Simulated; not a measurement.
# MgBrF (1T monolayer (Janus)): the gap up the ladder of methods

Aim: the gap of MgBrF (1T monolayer (Janus)) at several levels of theory on one structure, with the time that each takes.

Program: an electronic-structure code. Level of theory: density functionals, hybrids and G0W0, plane waves, PAW. Results are calculated unless marked as measured.

**1. The starting structure**

The cell holds 3 atoms: 1 Mg, 1 F and 1 Br. Cell: a = 3.414 Å, b = 3.414 Å, c = 28.000 Å, α = 90.0°, β = 90.0°, γ = 120.0°. Vacuum lies along c.

The structure was relaxed with LDA. The runs that relaxed it are not among those shown. The default PAW set here is soft_2. Its files were made with PBE. The Coulomb interaction is cut off across the vacuum.

**2. LDA on the 6×6×1 mesh**

The cheap functional maps the bands first; the places of the edges decide which points the dearer methods must see.

This step: DFT, LDA, plane waves, PAW.

Contents of input.yaml:

```yaml
crystal:
  lattice:
    - [3.4137877791, 0.0, 0.0]
    - [-1.7068938896, 2.9564269398, 0.0]
    - [0.0, 0.0, 28.0]
  atoms:
    - { symbol: Mg, position: [0.0, 0.0, 0.5146408325] }
    - { symbol: F, position: [0.3333333333, 0.6666666667, 0.5432973803] }
    - { symbol: Br, position: [0.6666666667, 0.3333333333, 0.4567026197] }
  periodic: [true, true, false]
kpoints:
  mp_grid: { grid: [6, 6, 1] }
  band_path:
    path:
      - [0, 0, 0]
      - [0.5, 0, 0]
      - [0.3333333333333, 0.3333333333333, 0]
      - [0, 0, 0]
    npoints: 10
hamiltonian:
  xc: lda
scf:
  occupations: { method: fermi_dirac, width: 0.02 }
  n_extra_bands: 5
output:
  eigenvalues: true
  write_density: true
  write_potential: true
  elf: true
  volumetric_format: npy
```

The run is started by

```
$ dft run input.yaml --threads 4 --pin off --max-ram 13824MiB --backend cpu --events-out ev --progress --plain --runs-dir out
```

Numbers of over 12 decimals in the logs are rounded to 6 here.

The program printed:

```text
scf.n_extra_bands = 5 over 12 filled bands (N_el = 24.0): the run solves 17 bands
Engine: dft, aarch64-unknown-linux-gnu
Pseudopotentials: kind: paw
Pseudopotential: Mg, paw, valence charge 10, recommended cutoff 420 eV (normal), Mg.paw
Pseudopotential: F, paw, valence charge 7, recommended cutoff 420 eV (normal), F.paw
Pseudopotential: Br, paw, valence charge 7, recommended cutoff 420 eV (normal), Br.paw
Functional definition: SPW92
  exchange = slater_x
  correlation = pw_c
Crystal: 3 atoms, lattice volume = 282.593 Å³
Basis set: ecut = 420 eV, 5517 PW (Γ)
Bands: 17, of which v1, the nominal top of the filled ones, is band 12 counted from 1 (11 counted from 0)
Symmetry: 6 space group operations
Space group: P3m1 (ITA 156), of the structure as read, at distance tolerance 6.6e-5 Å
k-points: 7 of 36 (time reversal used)
Non-local potential: Mg, projectors of the file, l = 0: 3, l = 1: 2, l = 2: 1
Non-local potential: F, projectors of the file, l = 0: 2, l = 1: 2, l = 2: 1
Non-local potential: Br, projectors of the file, l = 0: 2, l = 1: 2, l = 2: 2
PAW form: soft (Blöchl's): semilocal exchange-correlation on the pseudo side does not see the compensation charge
PAW frozen core: Mg, regenerated for the run's functional, and the local potential with it (the file was generated under x = pbe(κ = 0.804, μ = 0.219515), c = pbe(β = 0.066725))
PAW frozen core: F, regenerated for the run's functional, and the local potential with it (the file was generated under x = pbe(κ = 0.804, μ = 0.219515), c = pbe(β = 0.066725))
PAW frozen core: Br, regenerated for the run's functional, and the local potential with it (the file was generated under x = pbe(κ = 0.804, μ = 0.219515), c = pbe(β = 0.066725))
PAW one-centre angular grid: Mg, 110 points (default); XC on 64 Gauss nodes
PAW one-centre angular grid: F, 110 points (default); XC on 64 Gauss nodes
PAW one-centre angular grid: Br, 110 points (default); XC on 64 Gauss nodes
Initial density: superposition of atomic densities (neutral atoms: chi_scale 0, normalization atom), corrected by the library's trained network
Initial wavefunctions: pseudopotential atomic-orbital guess
Functional: x = slater, c = lda
SCF iter   1: F=—  HF=-5393.281145 eV  |F-HF|=—  |Δ(HF+E_count)|=         —  Δρ=4.72e-3  dr2=5.14e-2  ethr=1.77e-3  ⟨swp⟩=12.7  Hψ=1032  notcnv=0
preconditioner: auto → none  [insulator: Δε(μ)=2.258 eV  Ē_g=11.846 eV  σ=0.020 eV  W_gap=1.00  n_scr=16 (ndim 8)  ℏωp=8.3 eV  f_vac=0.790  D(μ)=0.00/eV (n_scr^D=0)  ε∞_Penn≈1.5]
SCF iter   2: F=—  HF=-5393.265450 eV  |F-HF|=—  |Δ(HF+E_count)|=   1.57e-2  Δρ=2.33e-3  dr2=9.65e-3  ethr=2.14e-4  ⟨swp⟩=3.7  Hψ=317  notcnv=0  defer=7
SCF iter   3: F=—  HF=-5393.262896 eV  |F-HF|=—  |Δ(HF+E_count)|=   2.55e-3  Δρ=6.47e-4  dr2=1.20e-3  ethr=4.02e-5  ⟨swp⟩=3.1  Hψ=230  notcnv=0  defer=7
SCF iter   4: F=—  HF=-5393.262859 eV  |F-HF|=—  |Δ(HF+E_count)|=   3.67e-5  Δρ=3.12e-4  dr2=5.79e-4  ethr=5.00e-6  ⟨swp⟩=3.7  Hψ=262  notcnv=0  defer=7
SCF iter   5: F=—  HF=-5393.262776 eV  |F-HF|=—  |Δ(HF+E_count)|=   8.29e-5  Δρ=1.26e-4  dr2=2.09e-5  ethr=2.41e-6  ⟨swp⟩=2.7  Hψ=188  notcnv=0  defer=7
SCF iter   6: F=—  HF=-5393.262794 eV  |F-HF|=—  |Δ(HF+E_count)|=   1.82e-5  Δρ=2.56e-5  dr2=1.82e-6  ethr=8.70e-8  ⟨swp⟩=3.4  Hψ=252  notcnv=0  defer=7
iter 7 met the thresholds in force, and the SCF goes on: an eigenvalue changes by 17.50 meV, over its tolerance of 10.00 meV (output.eigenvalues, Limitations)
SCF iter   7: F=-5393.262800 eV  HF=-5393.262800 eV  |F-HF|=3.52e-7  |Δ(HF+E_count)|=   5.71e-6  Δρ=5.07e-6  dr2=3.86e-8  ethr=4.17e-10  ⟨swp⟩=12.7  Hψ=678  notcnv=0
SCF iter   8: F=-5393.262800 eV  HF=-5393.262800 eV  |F-HF|=5.90e-9  |Δ(HF+E_count)|=   3.66e-7  Δρ=1.73e-6  dr2=4.27e-9  ethr=1.61e-10  ⟨swp⟩=6.0  Hψ=522  notcnv=0
SCF 1 converged in 8 iterations: F = -5393.262800 eV  dr2 = 4.27e-9
[...]
NSCF: frozen V_eff on 31 k-points
WARN: The output density's exchange-correlation potential varies sharply where the density is thin. Do not read a vacuum level from v_tot or v_xc, or from such a field of the output density. On a cell that repeats whose density bears no net charge and no dipole along the vacuum's axis use v_es (v_loc + v_h of the components); under efield.dipole_correction with no amplitude use v_es + v_field, which holds any externa [...]
SCF converged after 8 iterations
an eigenvalue changed by more than its tolerance at an iteration that met the thresholds in force, so the SCF went on 1 time: the last check found none over its tolerance
Free energy (F): -5393.262800 eV
Harris-Foulkes:  -5393.262800 eV  (|F-HF|=5.90e-9)
Internal energy: -5393.262800 eV  (E = F + TS)
E sigma→0 (E₀):  -5393.262800 eV
Fermi energy:    -4.467919 eV
--- Per-component energies (eV) ---
  E_band       = -659.188159
  E_kinetic    = 418.663457
  E_local      = -32307.597239  (includes V_loc(G=0)·N_el)
  E_nonlocal   = 243.959061
  E_hartree    = 15669.780099
  E_xc         = -369.810327
  E_vxc        = -245.515051  (∫ρ·V_xc dr)
  E_paw        = -2619.676731  (= ΣΔE_a)
  E_vpaw       = -108.260306  (= ΣTr[D̂ρ^β])
  E_aug_tail   = 0.002044  (compensation charges beyond the density's cutoff)
  E_ewald      = 13570.946594
  E_core_change = 0.470242  (= ΣΔE_core)
  E_smearing   = -0.000000  (= −TS)
  E_closure    = 0.000000  (closes the sum)
  Σ components = -5393.262800   (vs F -5393.262800, Δ=0.00e0)
--- Band table (eV; the first three rows and the last of 7) ---
  k-point 0: bands = [... 8 lower, -10.9397, -8.6637, -5.7323, -5.7323, -3.2174, -0.7768 (-0.8476°?), -0.1301, 0.4075, ... 1 higher]
  k-point 1: bands = [... 8 lower, -10.9925, -8.4123, -7.1386, -6.0261, -2.5925, -0.2894 (-0.3647°?), 0.3599, 0.8801, ... 1 higher]
  k-point 2: bands = [... 8 lower, -11.0068, -9.0085, -7.9740, -6.5309, -1.1729, 0.7185 (0.7180°), 1.0908, 1.4845, ... 1 higher]
  k-point 6: bands = [... 8 lower, -10.9360, -9.1460, -8.6031, -7.6205, 0.6557, 1.5370, 1.8099, 2.2826, ... 1 higher]
  ° read free of the cell's end (the report's vacuum.weakly_bound_levels)
  °? not known for the slab's own: over its row's bound_up_to_ev there, or no deeper under its free states than its continued_xc_part_ev in size
```

The job ended after 3 s (4 threads of Arm Neoverse V1, shared host; peak memory 0.45 GiB).

In the SCF lines HF is the Harris–Foulkes energy and dr2 the Hartree energy of the density residual, in eV; the loop may stop once dr2 is under the threshold and the program's other checks hold. Hψ counts applications of the Hamiltonian.

Numbers from this step:

| Property | Result |
| --- | --- |
| filled bands | 12 |
| gap | 2.515 eV |
| valence top at | Γ |
| conduction bottom at | Γ |
| least direct gap | 2.515 eV |
| cell height | 28.00 Å |
| thickness between outer atoms | 2.425 Å |
| ionisation potential (top face) | 4.921 eV |
| electron affinity (top face) | 2.406 eV |

The gap is direct, at Γ.

**3. LDA+SOC on the 9×9×1 mesh**

Spin-orbit coupling can split or shift the edges; a non-collinear run measures by how much.

This step: DFT, LDA with spin-orbit coupling, plane waves, PAW.

input.yaml, as its differences from that of step 2:

```diff
@@ -11,3 +11,3 @@
 kpoints:
-  mp_grid: { grid: [6, 6, 1] }
+  mp_grid: { grid: [9, 9, 1] }
   band_path:
@@ -22,4 +22,7 @@
 scf:
-  occupations: { method: fermi_dirac, width: 0.02 }
-  n_extra_bands: 5
+  occupations: { method: fixed }
+  n_extra_bands: 10
+magnetization:
+  noncollinear: true
+  spin_orbit: true
 output:
```

The program printed:

```text
[...]
non-collinear run that drives no moment, with spin-orbit: no starting moment large enough to seed its density (crystal.atoms[].spin), no starting occupations that ask for one, no magnetisation constraint and no magnetic field, so the semilocal B_xc is pinned to zero
Crystal: 3 atoms, lattice volume = 282.593 Å³
Basis set: ecut = 420 eV, 5517 PW (Γ)
Bands: 34, of which v1, the nominal top of the filled ones, is band 24 counted from 1 (23 counted from 0)
Symmetry: 6 space group operations + 6 with time reversal
[...]
k-points: 12 of 81 (time reversal used)
Projection manifold: j_resolved (fully-relativistic pseudo-atomic orbitals)
[...]
site 0: m = (+0.0000, +0.0000, +0.0000) μB, |m| = 0.0000 μB  (R = 0.88 Å)
  site 1: m = (+0.0000, +0.0000, +0.0000) μB, |m| = 0.0000 μB  (R = 0.88 Å)
  site 2: m = (+0.0000, +0.0000, +0.0000) μB, |m| = 0.0000 μB  (R = 1.05 Å)
Free energy (F): -5393.650124 eV
[...]
Internal energy: -5393.650124 eV  (E = F + TS)
E sigma→0 (E₀):  -5393.650124 eV
Fermi energy:    -5.536095 eV
[...]
--- Band table (eV; the first three rows and the last of 12) ---
  k-point 0: bands = [... 20 lower, -5.9367, -5.9367, -5.5361, -5.5361, -3.2145, -3.2145, -0.7760 (-0.8462°?), -0.7760 (-0.8462°?), ... 6 higher]
  k-point 1: bands = [... 20 lower, -6.5341, -6.4908, -5.8303, -5.8213, -2.9325, -2.9067, -0.5567 (-0.6304°?), -0.5542 (-0.6291°?), ... 6 higher]
  k-point 2: bands = [... 20 lower, -7.8405, -7.8047, -6.1900, -6.1846, -2.1857, -2.1581, 0.0746 (0.0051°?), 0.0784 (0.0070°?), ... 6 higher]
  k-point 11: bands = [... 20 lower, -8.7602, -8.4896, -7.6065, -7.5975, 0.6443, 0.6647, 1.5319, 1.5404, ... 6 higher]
  ° read free of the cell's end (the report's vacuum.weakly_bound_levels)
[...]
[key lines of the parts left out:]
SCF converged after 9 iterations
Magnetization: |M| = 0.0000 μB,  M = (+0.0000, +0.0000, +0.0000) μB
```

It took 21 s on 4 threads; peak memory 1.1 GiB.

Numbers from this step:

```
filled bands                    : 24
gap                             : 2.322 eV
valence top at                  : Γ
conduction bottom at            : Γ
least direct gap                : 2.322 eV
cell height                     : 28.00 Å
thickness between outer atoms   : 2.425 Å
ionisation potential (top face) : 4.728 eV
electron affinity (top face)    : 2.406 eV
```

The gap stands −0.19 eV against LDA.

**4. HSE06 on the 6×6×1 mesh**

The screened hybrid is the usual rung above semilocal functionals: a quarter of exact exchange, cut off beyond a few ångström.

This step: DFT, HSE06, plane waves, PAW.

Contents of input.yaml:

```yaml
crystal:
  lattice:
    - [3.4137877791, 0.0, 0.0]
    - [-1.7068938896, 2.9564269398, 0.0]
    - [0.0, 0.0, 28.0]
  atoms:
    - { symbol: Mg, position: [0.0, 0.0, 0.5146408325] }
    - { symbol: F, position: [0.3333333333, 0.6666666667, 0.5432973803] }
    - { symbol: Br, position: [0.6666666667, 0.3333333333, 0.4567026197] }
  periodic: [true, true, false]
kpoints:
  mp_grid: { grid: [6, 6, 1] }
  band_path:
    path: [[0.0, 0.0, 0.0], [0.5, 0.0, 0.0], [0.3333333333, 0.3333333333, 0.0]]
    npoints: 1
hamiltonian:
  xc: hse06
scf:
  occupations: { method: fixed }
  n_extra_bands: 5
  convergence: { dr2_threshold: 1.0e-10 }
output:
  eigenvalues: true
```

The program printed:

```text
[...]
davidson cushion auto → on  (no smearing: the cushion is to keep the highest requested band from converging to the state above it; pin scf.eigensolver.cushion to override)
Crystal: 3 atoms, lattice volume = 282.593 Å³
Basis set: ecut = 420 eV, 5517 PW (Γ)
Bands: 17, of which v1, the nominal top of the filled ones, is band 12 counted from 1 (11 counted from 0)
Symmetry: 6 space group operations
[...]
k-points: 7 of 36 (time reversal used)
[...]
k-point 0: bands = [... 8 lower, -12.2444, -9.3534, -6.2159, -6.2159, -2.4500, -0.7624, 0.0129, 0.6591, ... 1 higher]
  k-point 1: bands = [... 8 lower, -12.2970, -9.0935, -7.6723, -6.5286, -1.8432, -0.2643, 0.5049, 1.1056, ... 1 higher]
  k-point 2: bands = [... 8 lower, -12.3344, -9.7428, -8.6099, -7.0710, -0.3730, 1.1546, 1.6266, 1.8829, ... 1 higher]
  k-point 6: bands = [... 8 lower, -12.2731, -9.8686, -9.3289, -8.2248, 1.7799, 2.5385, 2.7832, 3.0980, ... 1 higher]
  the weakly bound empty levels are not read free of the cell's end (exact_exchange)
[key lines of the parts left out:]
Free energy (F): -5521.496071 eV
Fermi energy:    -6.215948 eV
```

Wall time 50 s (4 threads); peak memory 3.1 GiB; 3.1 min of CPU time.

Numbers from this step:

| Item | Value |
| --- | --- |
| gap | 3.766 eV |
| valence top at | Γ |
| conduction bottom at | Γ |
| least direct gap | 3.766 eV |
| ionisation potential (top face) | 5.289 eV |
| electron affinity (top face) | 1.523 eV |

The gap stands +1.25 eV against LDA.

**5. PBE0 on the 6×6×1 mesh**

PBE0 keeps its quarter of exact exchange at all distances, which suits crystals with ε∞ near 4 best.

This step: DFT, PBE0, plane waves, PAW.

input.yaml, as its differences from that of step 4:

```diff
@@ -16,3 +16,3 @@
 hamiltonian:
-  xc: hse06
+  xc: pbe0
 scf:
@@ -20,3 +20,2 @@
   n_extra_bands: 5
-  convergence: { dr2_threshold: 1.0e-10 }
 output:
```

The program printed:

```text
[...]
Crystal: 3 atoms, lattice volume = 282.593 Å³
Basis set: ecut = 420 eV, 5517 PW (Γ)
Bands: 17, of which v1, the nominal top of the filled ones, is band 12 counted from 1 (11 counted from 0)
Symmetry: 6 space group operations
[...]
k-points: 7 of 36 (time reversal used)
[...]
SCF iter   1: F=—  HF=-5519.347413 eV  |F-HF|=—  |Δ(HF+E_count)|=         —  Δρ=1.17e-3  dr2=1.76e-2  ethr=1.77e-3  ⟨swp⟩=14.6  Hψ=788  notcnv=0
[...]
k-point 0: bands = [... 8 lower, -12.6611, -9.7581, -6.5905, -6.5905, -2.1116, -0.6816, 0.1631, 0.8278, ... 1 higher]
  k-point 1: bands = [... 8 lower, -12.7143, -9.4957, -8.0651, -6.9063, -1.5067, -0.1831, 0.6621, 1.2789, ... 1 higher]
  k-point 2: bands = [... 8 lower, -12.7580, -10.1550, -9.0069, -7.4532, -0.0342, 1.2479, 1.9487, 2.0784, ... 1 higher]
  k-point 6: bands = [... 8 lower, -12.6968, -10.2806, -9.7390, -8.6169, 2.1614, 2.9016, 3.1523, 3.4500, ... 1 higher]
  the weakly bound empty levels are not read free of the cell's end (exact_exchange)
[key lines of the parts left out:]
Free energy (F): -5521.678920 eV
Fermi energy:    -6.590472 eV
```

The job ended after 54 s (4 threads; peak memory 3.1 GiB; 3.3 min of CPU time).

This step gave:

```
gap                             : 4.479 eV
valence top at                  : Γ
conduction bottom at            : Γ
least direct gap                : 4.479 eV
ionisation potential (top face) : 5.661 eV
electron affinity (top face)    : 1.182 eV
```

The gap stands +1.96 eV against LDA.

(Part 1 of 2 ends here.)

[Paths, hosts, dates, memory and timing lines, banners, echoed tables and standing remarks are left out of the program output.]

[Logs are printed without paths, hosts, clocks, repeated set-up lines and the standing remarks that a program may print on its own settings, such as how far it seeks lower states.]

[Runs of the session that timed out or met a known fault of the program may be left out.]

[Cells called generated may have been cut or substituted from an entry of the Crystallography Open Database or the Materials Project.]

[Hosts, paths, dates, database ids (printed as entryN), source tags and the programs' standing remarks are cut or masked in the printed files.]
